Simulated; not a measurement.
# Gaps and forces of random alloy of the polar orthorhombic (Pca2_1) HfO2 with Si on Hf sites line, x = 0.125 (96 atoms) up the ladder of functionals, part 2 of 3

What does exact exchange change in random alloy of the polar orthorhombic (Pca2_1) HfO2 with Si on Hf sites line, x = 0.125 (96 atoms)?

Kohn-Sham DFT, PBE, PAW (set soft_2), plane waves.

The cell: 28 Hf, 64 O and 4 Si. The host structure and its lattice constant were typed by rule, without a check against the phase diagram. Only the Γ point is sampled, in a cell whose shortest periodic width is 10 Å. No spin–orbit coupling is included.

So far. Step 2 (Plane-wave single point): The r.m.s. force component of 0.84 eV/Å and the pressure of 4.0 GPa set the scale for the differences below.

## Step 3: Functional HSE06

HSE06 mixes in a quarter of exact exchange at short range, which counters self-interaction, at a higher cost.

This step: Kohn-Sham DFT, HSE06, PAW (set soft_2), plane waves.

Input file input.yaml:

```yaml
crystal:
  lattice:
    - [10.44778, 0.0, 0.0]
    - [0.0, 10.01162, 0.0]
    - [0.0, 0.0, 10.0711]
  atoms:
    [... the 96 atom lines of step 2 ...]
kpoints:
  mp_grid: { grid: [1, 1, 1] }
hamiltonian:
  xc: hse06
scf:
  occupations: { method: fixed }
output:
  forces: true
  stress: true
  populations: true
  dos:
    method: { smearing: { sigma: 0.08 } }
    de: 0.1
    projected: { site_lists: { Hf: [Hf], O: [O], Si: [Si] } }
  eigenvalues: true
```

Command:

```sh
dft run input.yaml --threads 4 --pin off --max-ram 8192MiB --backend cpu --events-out ev --progress --plain --runs-dir out
```

The program printed:

```text
Warning: output.stress: scf.convergence.dr2_threshold = 1e-7 eV (the SCF's general default) is looser than the 1.6e-9 eV advised for a printed stress (1e-10 eV for each atom of the cell: 96, of which 16 are counted). What an SCF threshold leaves in a stress goes as its square root, and in the free energy as the threshold itself, and one threshold admits the most on a small cell: [...]
Warning: output.stress: scf.exx.energy_threshold = 1e-6 eV is looser than the 1.6e-7 eV advised for a stress under a hybrid functional (1e-8 eV for each atom of the cell: 96, of which 16 are counted). Every SCF of the exchange loop can meet its threshold on dr2 while the loop round them stops early: [...]
exact exchange: scf.exx.singularity resolves to wigner_seitz, which cuts the screened interaction at the faces of the exchange supercell's Wigner-Seitz cell, so that each pair interacts once, at the shortest of its separations (the periodic images that this leaves out come, [...]
[...]
davidson cushion auto → on  (no smearing: the cushion is to keep the highest requested band from converging to the state above it; pin scf.eigensolver.cushion to override)
Crystal: 96 atoms, lattice volume = 1053.429 Å³
Basis set: ecut = 420 eV, 20627 PW (Γ), exchange–correlation on 144×144×144 points (8 copies of the dense FFT grid, shifted against one another)
Bands: 677, of which v1, the nominal top of the filled ones, is band 564 counted from 1 (563 counted from 0)
Symmetry: 1 space group operations
[...]
k-points: 1
[...]
SCF iter   1: F=—  HF=-479200.734116 eV  |F-HF|=—  |Δ(HF+E_count)|=         —  Δρ=5.34e-3  dr2=5.57e-1  ethr=1.77e-3  ⟨swp⟩=6.0  Hψ=2828  notcnv=0
[...]
SCF iter   5: F=—  HF=-479200.628656 eV  |F-HF|=—  |Δ(HF+E_count)|=   3.16e-4  Δρ=3.31e-4  dr2=8.09e-4  ethr=5.83e-7  ⟨swp⟩=3.0  Hψ=1675  notcnv=0
SCF iter   6: F=-479200.628775 eV  HF=-479200.628746 eV  |F-HF|=2.93e-5  |Δ(HF+E_count)|=   9.02e-5  Δρ=1.25e-4  dr2=7.39e-5  ethr=7.17e-8  ⟨swp⟩=3.0  Hψ=1748  notcnv=0
SCF 1 stopped early in 6 iterations: F = -479200.628775 eV  dr2 = 7.39e-5
[...]
Exchange kernel: α = 0.2500, screened, ω = 0.2079 Å⁻¹, Wigner–Seitz truncation, v(0) = 913.8863 eV·Å³, q-mesh 1×1×1, nearest image of the exchange supercell L = 10.01 Å, pair-density grid 54×50×50, without the augmentation charges, whose exchange is taken in its separable form (sized by the pseudopotential files, [...]
Frozen-core exchange: fock
SCF iter   1: F=—  HF=-479205.587679 eV  |F-HF|=—  |Δ(HF+E_count)|=         —  Δρ=1.12e-2  dr2=1.47e0  ethr=6.55e-8  ⟨swp⟩=8.0  Hψ=4506  notcnv=0
[...]
SCF iter   7: F=—  HF=-479204.470621 eV  |F-HF|=—  |Δ(HF+E_count)|=   7.00e-3  Δρ=2.55e-4  dr2=7.58e-4  ethr=1.91e-8  ⟨swp⟩=5.0  Hψ=2659  notcnv=0
SCF iter   8: F=-479204.470371 eV  HF=-479204.470389 eV  |F-HF|=1.79e-5  |Δ(HF+E_count)|=   2.32e-4  Δρ=4.77e-5  dr2=3.75e-5  ethr=1.91e-8  ⟨swp⟩=3.0  Hψ=1857  notcnv=0
SCF 2 stopped early in 8 iterations: F = -479204.470371 eV  dr2 = 3.75e-5
  Residual-converged pass: ⟨swp⟩=4.0  Hψ=1985  notcnv=0  max |occ|·‖R‖ = 5.8e-6 eV (tolerance 6.7e-6 eV)  dr2=3.76e-5  dr2_onsite=1.97e-6  max |Δocc| = 0.0e0
[...]
hybrid outer 1: dexx = +5.907e-1 eV, tail = 1.42e-2 eV
[...]
Frozen-core exchange: fock
SCF iter   1: F=—  HF=-479204.443916 eV  |F-HF|=—  |Δ(HF+E_count)|=         —  Δρ=1.26e-4  dr2=1.03e-4  ethr=6.31e-6  ⟨swp⟩=3.0  Hψ=1491  notcnv=0
[...]
SCF iter   6: F=—  HF=-479204.444038 eV  |F-HF|=—  |Δ(HF+E_count)|=   6.21e-8  Δρ=1.79e-6  dr2=2.77e-8  ethr=2.36e-11  ⟨swp⟩=3.0  Hψ=1720  notcnv=0
SCF iter   7: F=-479204.444038 eV  HF=-479204.444038 eV  |F-HF|=9.90e-10  |Δ(HF+E_count)|=   4.25e-9  Δρ=5.92e-7  dr2=1.15e-8  ethr=1.66e-11 (applied; sched 1.19e-12)  ⟨swp⟩=2.0  Hψ=1490  notcnv=0
SCF 3 converged in 7 iterations: F = -479204.444038 eV  dr2 = 1.15e-8
[...]
hybrid outer 2: dexx = +6.208e-5 eV, tail = 1.73e-6 eV, Δε = 9.33e-3 eV (about 2.52e-4 eV left of the loop's levels), ΔF = 9.34e-3 eV/Å (tail 1.75e-3)
[...]
Frozen-core exchange: fock
SCF iter   1: F=—  HF=-479204.444031 eV  |F-HF|=—  |Δ(HF+E_count)|=         —  Δρ=4.16e-6  dr2=1.59e-7  ethr=7.68e-10  ⟨swp⟩=8.0  Hψ=1677  notcnv=0
[...]
SCF iter   2: F=-479204.444031 eV  HF=-479204.444031 eV  |F-HF|=2.44e-9  |Δ(HF+E_count)|=   5.31e-8  Δρ=1.09e-6  dr2=9.58e-9  ethr=2.15e-11 (applied; sched 1.28e-11)  ⟨swp⟩=4.0  Hψ=1924  notcnv=0
SCF 4 converged in 2 iterations: F = -479204.444031 eV  dr2 = 9.58e-9
[...]
hybrid SCF converged: 3 outer / 17 inner (+6 warm-up), last move |dexx| = 3.62e-8 eV, tail = 2.40e-8 eV
Stability not checked: this state was not tested for a lower state beside it, because the functional holds exact exchange (a hybrid, or Hartree-Fock), whose exchange loop this test does not read (fock_operator; see scf.lower_state_search)
Free energy (F): -479204.444031 eV
Frozen-core exchange: fock
[...]
Internal energy: -479204.444031 eV  (E = F + TS)
E sigma→0 (E₀):  -479204.444031 eV
Fermi energy:    13.029120 eV
[...]
Σ components = -479204.444031   (vs F -479204.444031, Δ=5.82e-11)
--- Forces (eV/Å), atoms counted from 1 ---
  atom   1  Hf    -1.28990141     0.04071687     0.25518143
  atom   2  Hf     0.45988083    -0.98538886     1.63213418
  atom   3  Hf    -0.50761773     0.87226451    -0.97833866
  atom   4  Hf     0.54723587    -0.42903635     1.28642765
[...]
atom  96  O      0.09639100     0.29578842    -0.04899610
  max |Σ_I F_I| component: 2.22e-4 eV/Å
--- Stress (GPa, compression-positive) ---
       -2.269235       0.188108       0.141970
        0.188108      -3.055997       1.135040
        0.141970       1.135040      -1.966851
  P = ⅓ Tr σ = -2.4307 GPa (-24.307 kbar)
--- Band table (eV) ---
[...]
--- Löwdin populations: 96 sites ---
  site symbol       q [e]
     0     Hf     24.4242
     1     Hf     24.4428
     2     Hf     24.4401
[...]
95      O      6.7340
  spilling = 0.003180 (of n_electrons = 1128.000000)
```

The job ended after 9.4 min (4 threads of AMD EPYC 7B13 (Zen 3), shared host; peak memory 5.4 GiB; 36 min of CPU time).

The program notes that the exchange threshold is loose for the stress and the SCF threshold is loose for the stress.

Forces differ from the reference by 96 meV/Å r.m.s., 11 % of their size; the pressure by -6.5 GPa and the gap by +1.5 eV. It took 9.4 min and 23 cycles; the reference's time can't be set against it, since the two runs asked for unlike analyses.

The run gave:

```yaml
free_energy: -479204.4440 eV
free_energy_per_atom: -4991.7130 eV/atom
scf_cycles: 23
pressure: -2.431 GPa
r_m_s_force_component: 0.9154 eV/Å
longest_force: 3.661 eV/Å
fermi_energy: 13.03 eV
spacing_of_highest_filled_and_lowest_empty_level: 3.587 eV
spilling_of_the_projection: 0.00318
```

Length of the force by element:

```
element  coordination  atoms  mean length of the force (eV/Å)  spread   least  most
     Hf           all     28                             1.10   0.510   0.136  2.13
      O           all     64                             1.38    1.04  0.0561  3.66
     Si           all      4                             1.49  0.0708    1.41  1.59
```

Löwdin charges by element (they lack the spilled electrons, 0.037 e an atom on average):

```csv
element,coordination,atoms,mean charge (e),spread,least,most
Hf,all,28,1.57,0.0123,1.54,1.60
O,all,64,-0.723,0.0096,-0.741,-0.703
Si,all,4,1.49,8.0e-4,1.49,1.49
```

States in the cell by windows of 1 eV, zero at the Fermi level; the larger projections on atomic orbitals stand beside the total:

```csv
from (eV),to (eV),total,O p,Hf d,Hf f
-14,-13,70.0,0.2,0.0,69.7
-13,-12,322.0,0.8,0.2,320.2
-12,-8,0.0,0.0,0.0,0.0
-8,-7,8.0,4.3,0.6,0.0
-7,-6,0.4,0.2,0.1,0.0
-6,-5,35.2,24.9,6.6,0.1
-5,-4,70.1,51.4,14.2,0.1
-4,-3,62.0,49.0,8.2,0.2
-3,-2,66.7,56.8,6.3,0.2
-2,-1,74.0,65.8,5.4,0.2
-1,0,65.7,61.6,2.3,0.2
0,1,2.0,1.9,0.0,0.0
1,3,0.0,0.0,0.0,0.0
3,4,2.0,0.6,0.3,0.0
4,5,6.0,2.0,0.9,0.0
```

The curve was stored every 0.10 eV, coarse against its broadening of 0.08 eV, so these counts are rough.

With fixed occupations the program's Fermi level is the highest filled level; weight inside the gap is the broadening of levels at its edges.

Between -26 and -14 eV lie 128 more states.

The stored curve holds about 904 of the 1128 electrons; the rest, give or take the few that broadening carries across the Fermi level, lie in deeper levels below its range.

The levels nearest the highest filled one (over half full), pooled over k-points and spins:

| level less the highest filled one (eV) | occupation |
| --- | --- |
| -0.304 | 2 |
| -0.219 | 2 |
| -0.196 | 2 |
| -0.113 | 2 |
| -0.0907 | 2 |
| 0 | 2 |
| 3.59 | 0 |
| 4.18 | 0 |
| 4.29 | 0 |
| 4.35 | 0 |
| 6.12 | 0 |
| 6.19 | 0 |

## Step 4: Functional r2SCAN (500 eV)

The meta-GGA r2SCAN uses the kinetic energy density as well as the density and its gradient. Besides, the cutoff goes from 420 to 500 eV.

This step: Kohn-Sham DFT, r2SCAN, PAW (set soft_2), plane waves.

Changes to input.yaml since step 3:

```diff
@@ -10,3 +10,3 @@
 hamiltonian:
-  xc: hse06
+  xc: r2scan
 scf:
```

The program printed:

```text
[...]
Crystal: 96 atoms, lattice volume = 1053.429 Å³
Basis set: ecut = 500 eV, 26687 PW (Γ), exchange–correlation on 320×300×300 points (64 copies of the dense FFT grid, shifted against one another)
Bands: 677, of which v1, the nominal top of the filled ones, is band 564 counted from 1 (563 counted from 0)
Symmetry: 1 space group operations
[...]
k-points: 1
[...]
SCF iter   1: F=—  HF=-479635.168307 eV  |F-HF|=—  |Δ(HF+E_count)|=         —  Δρ=1.25e-2  dr2=1.94e0  dr2_τ=6.36e0  ethr=1.77e-3  ⟨swp⟩=5.0  Hψ=1895  notcnv=0  defer=110
[...]
SCF iter   9: F=—  HF=-479636.623476 eV  |F-HF|=—  |Δ(HF+E_count)|=   3.89e-7  Δρ=5.52e-6  dr2=2.79e-7  dr2_τ=4.16e-8  ethr=2.09e-10  ⟨swp⟩=2.0  Hψ=1132  notcnv=0  defer=109
SCF iter  10: F=-479636.623476 eV  HF=-479636.623476 eV  |F-HF|=7.59e-8  |Δ(HF+E_count)|=   3.59e-8  Δρ=2.84e-6  dr2=6.75e-8  dr2_τ=1.28e-8  ethr=8.87e-12  ⟨swp⟩=12.0  Hψ=3311  notcnv=0
SCF 1 converged in 10 iterations: F = -479636.623476 eV  dr2 = 6.75e-8
[...]
SCF converged after 10 iterations
Free energy (F): -479636.623476 eV
[...]
Internal energy: -479636.623476 eV  (E = F + TS)
E sigma→0 (E₀):  -479636.623476 eV
Fermi energy:    13.759586 eV
[...]
Σ components = -479636.623476   (vs F -479636.623476, Δ=0.00e0)
--- Forces (eV/Å), atoms counted from 1 ---
  atom   1  Hf    -1.26875127     0.05191472     0.20211983
  atom   2  Hf     0.46746445    -1.00101330     1.56458013
  atom   3  Hf    -0.54062305     0.82191338    -1.00565649
  atom   4  Hf     0.57662548    -0.41724700     1.23607382
[...]
atom  96  O      0.11078133     0.25159613    -0.02686780
  max |Σ_I F_I| component: 9.60e-5 eV/Å
--- Stress (GPa, compression-positive) ---
       -1.734254       0.188955       0.145100
        0.188956      -2.654455       1.137284
        0.145101       1.137285      -1.525448
  P = ⅓ Tr σ = -1.9714 GPa (-19.714 kbar)
--- Band table (eV) ---
[...]
--- Löwdin populations: 96 sites ---
  site symbol       q [e]
     0     Hf     24.4757
     1     Hf     24.4932
     2     Hf     24.4914
[...]
95      O      6.7135
  spilling = 0.002972 (of n_electrons = 1128.000000)
```

Elapsed: 49 s, on 4 threads; peak memory 3.7 GiB; 3.1 min of CPU time.

Forces differ from the reference by 49 meV/Å r.m.s., 5.8 % of their size; the pressure by -6.0 GPa and the gap by +0.54 eV. It took 49 s and 10 cycles; the reference's time can't be set against it, since the two runs asked for unlike analyses.

## Step 5: Functional LDA

LDA has no gradient correction and tends to overbind.

This step: Kohn-Sham DFT, LDA, PAW (set soft_2), plane waves.

Changes to input.yaml since step 4:

```diff
@@ -10,3 +10,3 @@
 hamiltonian:
-  xc: r2scan
+  xc: lda
 scf:
```

The program printed:

```text
[...]
Crystal: 96 atoms, lattice volume = 1053.429 Å³
Basis set: ecut = 420 eV, 20627 PW (Γ)
Bands: 677, of which v1, the nominal top of the filled ones, is band 564 counted from 1 (563 counted from 0)
Symmetry: 1 space group operations
[...]
k-points: 1
[...]
SCF iter   1: F=—  HF=-471479.017188 eV  |F-HF|=—  |Δ(HF+E_count)|=         —  Δρ=2.00e-2  dr2=4.19e0  ethr=1.77e-3  ⟨swp⟩=5.0  Hψ=1876  notcnv=0  defer=110
[...]
SCF iter   9: F=—  HF=-471477.936292 eV  |F-HF|=—  |Δ(HF+E_count)|=   1.21e-7  Δρ=1.02e-5  dr2=9.39e-7  ethr=2.00e-10  ⟨swp⟩=2.0  Hψ=1132  notcnv=0  defer=109
SCF iter  10: F=-471477.936292 eV  HF=-471477.936292 eV  |F-HF|=4.19e-9  |Δ(HF+E_count)|=   1.66e-7  Δρ=1.96e-6  dr2=4.20e-8  ethr=8.87e-12  ⟨swp⟩=13.0  Hψ=3722  notcnv=0
SCF 1 converged in 10 iterations: F = -471477.936292 eV  dr2 = 4.20e-8
[...]
SCF converged after 10 iterations
Free energy (F): -471477.936292 eV
[...]
Internal energy: -471477.936292 eV  (E = F + TS)
E sigma→0 (E₀):  -471477.936292 eV
Fermi energy:    13.745810 eV
[...]
Σ components = -471477.936292   (vs F -471477.936292, Δ=0.00e0)
--- Forces (eV/Å), atoms counted from 1 ---
  atom   1  Hf    -1.09480032     0.04189284     0.16208888
  atom   2  Hf     0.35404122    -0.95011104     1.42251789
  atom   3  Hf    -0.42626968     0.74810399    -0.94975646
  atom   4  Hf     0.49287180    -0.38741919     1.12697631
[...]
atom  96  O      0.11627518     0.31653771     0.02285281
  max |Σ_I F_I| component: 1.71e-4 eV/Å
--- Stress (GPa, compression-positive) ---
       -9.599184       0.183549       0.137862
        0.183549     -10.552486       1.063892
        0.137862       1.063892      -9.354127
  P = ⅓ Tr σ = -9.8353 GPa (-98.353 kbar)
--- Band table (eV) ---
[...]
--- Löwdin populations: 96 sites ---
  site symbol       q [e]
     0     Hf     24.6311
     1     Hf     24.6455
     2     Hf     24.6447
[...]
95      O      6.6372
  spilling = 0.002933 (of n_electrons = 1128.000000)
```

The job ended after 29 s (4 threads; peak memory 2 GiB).

Forces differ from the reference by 91 meV/Å r.m.s., 11 % of their size; the pressure by -14 GPa and the gap by -0.087 eV.

## Step 6: Functional PBEsol

PBEsol restores the gradient expansion of exchange for slowly varying densities and usually gives shorter bonds in solids than PBE.

This step: Kohn-Sham DFT, PBEsol, PAW (set soft_2), plane waves.

Changes to input.yaml since step 5:

```diff
@@ -10,3 +10,3 @@
 hamiltonian:
-  xc: lda
+  xc: pbesol
 scf:
```

The program printed:

```text
[...]
Crystal: 96 atoms, lattice volume = 1053.429 Å³
Basis set: ecut = 420 eV, 20627 PW (Γ), exchange–correlation on 144×144×144 points (8 copies of the dense FFT grid, shifted against one another)
Bands: 677, of which v1, the nominal top of the filled ones, is band 564 counted from 1 (563 counted from 0)
Symmetry: 1 space group operations
[...]
k-points: 1
[...]
SCF iter   1: F=—  HF=-475274.284936 eV  |F-HF|=—  |Δ(HF+E_count)|=         —  Δρ=1.82e-2  dr2=3.21e0  ethr=1.77e-3  ⟨swp⟩=5.0  Hψ=1876  notcnv=0  defer=110
[...]
SCF iter   9: F=—  HF=-475273.457741 eV  |F-HF|=—  |Δ(HF+E_count)|=   2.12e-7  Δρ=1.08e-5  dr2=1.03e-6  ethr=2.05e-10  ⟨swp⟩=2.0  Hψ=1131  notcnv=0  defer=109
SCF iter  10: F=-475273.457741 eV  HF=-475273.457741 eV  |F-HF|=1.54e-8  |Δ(HF+E_count)|=   1.49e-7  Δρ=2.33e-6  dr2=6.15e-8  ethr=8.87e-12  ⟨swp⟩=12.0  Hψ=3732  notcnv=0
SCF 1 converged in 10 iterations: F = -475273.457741 eV  dr2 = 6.15e-8
[...]
SCF converged after 10 iterations
Free energy (F): -475273.457741 eV
[...]
Internal energy: -475273.457741 eV  (E = F + TS)
E sigma→0 (E₀):  -475273.457741 eV
Fermi energy:    13.990448 eV
[...]
Σ components = -475273.457741   (vs F -475273.457741, Δ=0.00e0)
--- Forces (eV/Å), atoms counted from 1 ---
  atom   1  Hf    -1.15980509     0.04629394     0.16363793
  atom   2  Hf     0.38148509    -0.99603990     1.44652123
  atom   3  Hf    -0.47924505     0.73549870    -0.98320714
  atom   4  Hf     0.52686161    -0.37715776     1.13436684
[...]
atom  96  O      0.08951934     0.26332858     0.02931184
  max |Σ_I F_I| component: 4.87e-4 eV/Å
--- Stress (GPa, compression-positive) ---
       -3.359855       0.184756       0.142402
        0.184756      -4.152958       1.095155
        0.142402       1.095155      -3.155514
  P = ⅓ Tr σ = -3.5561 GPa (-35.561 kbar)
--- Band table (eV) ---
[...]
--- Löwdin populations: 96 sites ---
  site symbol       q [e]
     0     Hf     24.6060
     1     Hf     24.6214
     2     Hf     24.6204
[...]
95      O      6.6489
  spilling = 0.002952 (of n_electrons = 1128.000000)
```

The job ended after 28 s (4 threads; peak memory 2.1 GiB; 1.8 min of CPU time).

Forces differ from the reference by 48 meV/Å r.m.s., 5.7 % of their size; the pressure by -7.6 GPa and the gap by -0.028 eV.

## Step 7: Other settings

Changed here: hamiltonian.hubbard.double_counting = "fll", hamiltonian.hubbard.sites = [{"species": "Hf", "l": "d", "u_eff": 6.0}], scf.occupations.method = "gaussian" and scf.occupations.width = 0.005.

This step: Kohn-Sham DFT, PBE+U, PAW (set soft_2), plane waves.

input.yaml, the sections that differ from step 6:

```yaml
hamiltonian:
  xc: pbe
  hubbard: { sites: [{ species: Hf, l: d, u_eff: 6.0 }], double_counting: fll }
scf:
  occupations: { method: gaussian, width: 0.005 }
output:
  forces: true
  stress: true
  populations: true
  dos:
    method: { smearing: { sigma: 0.15 } }
    de: 0.1
    projected: { site_lists: { Hf: [Hf], O: [O], Si: [Si] } }
  eigenvalues: true
# crystal, kpoints: as in step 6
```

The program printed:

```text
Hf: projections on atomic orbitals take those of the free atom [Kr 4d10] 4f14 5s2 5p6 5d2 6s2, of charge +0.00 (hamiltonian.pseudopotentials.projection_atoms); the dataset's partial waves leave at most 4.9e-5 of an orbital's norm unspanned inside its sphere
O: projections on atomic orbitals take those of the free atom [He] 2s2 2p4, of charge +0.00 (hamiltonian.pseudopotentials.projection_atoms); the dataset's partial waves leave at most 1.9e-8 of an orbital's norm unspanned inside its sphere
Si: projections on atomic orbitals take those of the free atom [Ne] 3s2 3p2, of charge +0.00 (hamiltonian.pseudopotentials.projection_atoms); the dataset's partial waves leave at most 6.1e-8 of an orbital's norm unspanned inside its sphere
[...]
Crystal: 96 atoms, lattice volume = 1053.429 Å³
Basis set: ecut = 420 eV, 20627 PW (Γ), exchange–correlation on 144×144×144 points (8 copies of the dense FFT grid, shifted against one another)
Bands: 677, of which v1, the nominal top of the filled ones, is band 564 counted from 1 (563 counted from 0)
Symmetry: 1 space group operations
[...]
k-points: 1
[...]
SCF iter   1: F=—  HF=-479091.322305 eV  |F-HF|=—  |Δ(HF+E_count)|=         —  Δρ=8.71e-2  dr2=9.76e1  ethr=3.10e-3  ⟨swp⟩=5.0  Hψ=2014  notcnv=0  defer=47
[...]
SCF iter  13: F=—  HF=-479065.017569 eV  |F-HF|=—  |Δ(HF+E_count)|=   6.27e-8  Δρ=4.19e-6  dr2=1.49e-7  ethr=1.20e-10  ⟨swp⟩=2.0  Hψ=1020  notcnv=0  defer=109
SCF iter  14: F=-479065.017570 eV  HF=-479065.017570 eV  |F-HF|=3.14e-9  |Δ(HF+E_count)|=   8.15e-8  Δρ=1.92e-6  dr2=3.56e-8  ethr=8.87e-12  ⟨swp⟩=14.0  Hψ=3596  notcnv=0
SCF 1 converged in 14 iterations: F = -479065.017570 eV  dr2 = 3.56e-8
[...]
SCF converged after 14 iterations
Free energy (F): -479065.017570 eV
[...]
Internal energy: -479065.017570 eV  (E = F + TS)
E sigma→0 (E₀):  -479065.017570 eV
Fermi energy:    15.735143 eV
[...]
Σ components = -479065.017570   (vs F -479065.017570, Δ=0.00e0)
--- Forces (eV/Å), atoms counted from 1 ---
  atom   1  Hf    -1.45808883    -0.05062899     0.36219713
  atom   2  Hf     0.47401013    -1.11020171     1.87081380
  atom   3  Hf    -0.70716523     0.91295787    -0.93843453
  atom   4  Hf     0.57649847    -0.53762244     1.41169909
[...]
atom  96  O     -0.14060255     0.20505509    -0.08672506
  max |Σ_I F_I| component: 1.83e-4 eV/Å
--- Stress (GPa, compression-positive) ---
       11.627343       0.192301       0.140039
        0.192301      12.384502       1.211681
        0.140039       1.211681      12.603444
  P = ⅓ Tr σ = 12.2051 GPa (122.051 kbar)
--- Band table (eV) ---
[...]
Occupation matrices written to <dir>
--- Löwdin populations: 96 sites ---
  site symbol       q [e]
     0     Hf     24.3150
     1     Hf     24.3393
     2     Hf     24.3352
[...]
95      O      6.7799
  spilling = 0.003399 (of n_electrons = 1128.000000)
```

The job ended after 40 s (4 threads; peak memory 2.2 GiB; 2.4 min of CPU time).

Forces differ from the reference by 168 meV/Å r.m.s., 20 % of their size; the pressure by +8.2 GPa and the gap by +0.10 eV.

(Continued in part 3 of 3.)

[Logs are printed without paths, hosts, clocks, repeated set-up lines and the standing remarks that a program may print on its own settings, such as how far it seeks lower states.]

[Hosts, paths, dates, database ids (printed as entryN), source tags and the programs' standing remarks are cut or masked in the printed files.]
